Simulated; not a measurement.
# KTaSe3 (built on the sites of a database entry of KTaO3), mode at q = (0, -0.5, -0.5) of 49.1i cm⁻¹, pattern of space group no. 127: energy from the parent against largest atomic shift, fitted and tested on a withheld row

System: KTaSe3 (built on the sites of a database entry of KTaO3), mode at q = (0, -0.5, -0.5) of 49.1i cm⁻¹, pattern of space group no. 127, 2 K, 2 Ta and 6 Se in the cell. Cell as run: a = 4.998, b = 7.068, c = 7.068 Å, angles 90.0, 90.0, 90.0°, 10 atoms. From the study “What KTaSe3 (built on the sites of a database entry of KTaO3) distorts into”.

Method: DFT LDA, scalar-relativistic, plane waves, PAW. Settings shared by all rows: cutoff 420 eV, Methfessel-Paxton occupations, smearing width 0.15 eV. Each path keeps the symmetry of its pattern, so a lower phase may lie along a pattern not tried. Spin-orbit coupling is left out, which can matter for the heavy elements here. The starting cell was built on a prototype and not taken from a measurement, so the phase need not exist.

Results; the value marked ? is withheld:

```csv
largest atomic shift (Å),energy from the parent (meV/atom)
0,0.00
0.04,-0.20
0.08,-0.76
0.14,-2.23
0.22,-5.69
0.32,-11.81
0.45,-16.94
0.6,?
```

Q: Choose a law, fit it, and give the withheld energy from the parent (largest atomic shift = 0.6 Å).

**Law.** Measured from the parent, where it is zero, the energy is expanded in even powers of the amplitude, as for a mode whose two signs are alike. In symbols, E = c2 u² + c4 u⁴ + c6 u⁶, with energy from the parent in meV/atom.

**Fit.** Least squares on 6 rows gives c2 = -110.861, c4 = -225.459 and c6 = 1776.84.

```
largest atomic shift (Å)  computed      fit  computed − fit
                    0.04     -0.20   -0.178          -0.022
                    0.08     -0.76   -0.718          -0.042
                    0.14     -2.23   -2.246           0.016
                    0.22     -5.69   -5.692           0.002
                    0.32    -11.81  -11.808          -0.002
                    0.45    -16.94  -16.940           0.000
```

The quadratic term is negative, so the parent is unstable along this mode; the fit's minimum lies at u = 0.439 Å, 17 meV/atom down.

**Prediction.** At largest atomic shift = 0.6 Å the law predicts 13.771 meV/atom. The computed value is -12.01 meV/atom, 25.781 below the prediction (187.2 % of it). The row lies beyond the fitted rows, so this is an extrapolation. The miss is 1300 times the rms residual of the fit, 0.020.

So the prediction fails: the law follows the fitted rows but not this one.

Measured cost of this study's runs, whether or not they are used above (LDA, KTaSe3, cutoff 420 eV), all on 8 threads of AMD EPYC 9R45 (Zen 5), shared host:

| run | atoms | k-mesh | q-mesh | runs | wall time |
| --- | --- | --- | --- | --- | --- |
| SCF | 5 | 4×4×4 | – | 1 | 0.3 s |
| cell relaxation | 5 | 6×6×6 | – | 3 | 1.3 to 3.2 s each |
| DFPT phonons | 5 | 6×6×6 | – | 1 | 8.2 s |
| DFPT phonons | 5 | 6×6×6 | 2×2×2 | 1 | 39 s |
| SCF | 10 | 6×6×6 | – | 25 | 1.1 to 3.7 s each |
| cell relaxation | 10 | 6×6×6 | – | 3 | 15 to 25 s each |
| SCF | 10 | 6×4×4 | – | 8 | 1.3 to 2 s each |

[Logs are printed without paths, hosts, clocks, repeated set-up lines and the standing remarks that a program may print on its own settings, such as how far it seeks lower states.]

[Hosts, paths, dates, database ids (printed as entryN), source tags and the programs' standing remarks are cut or masked in the printed files.]
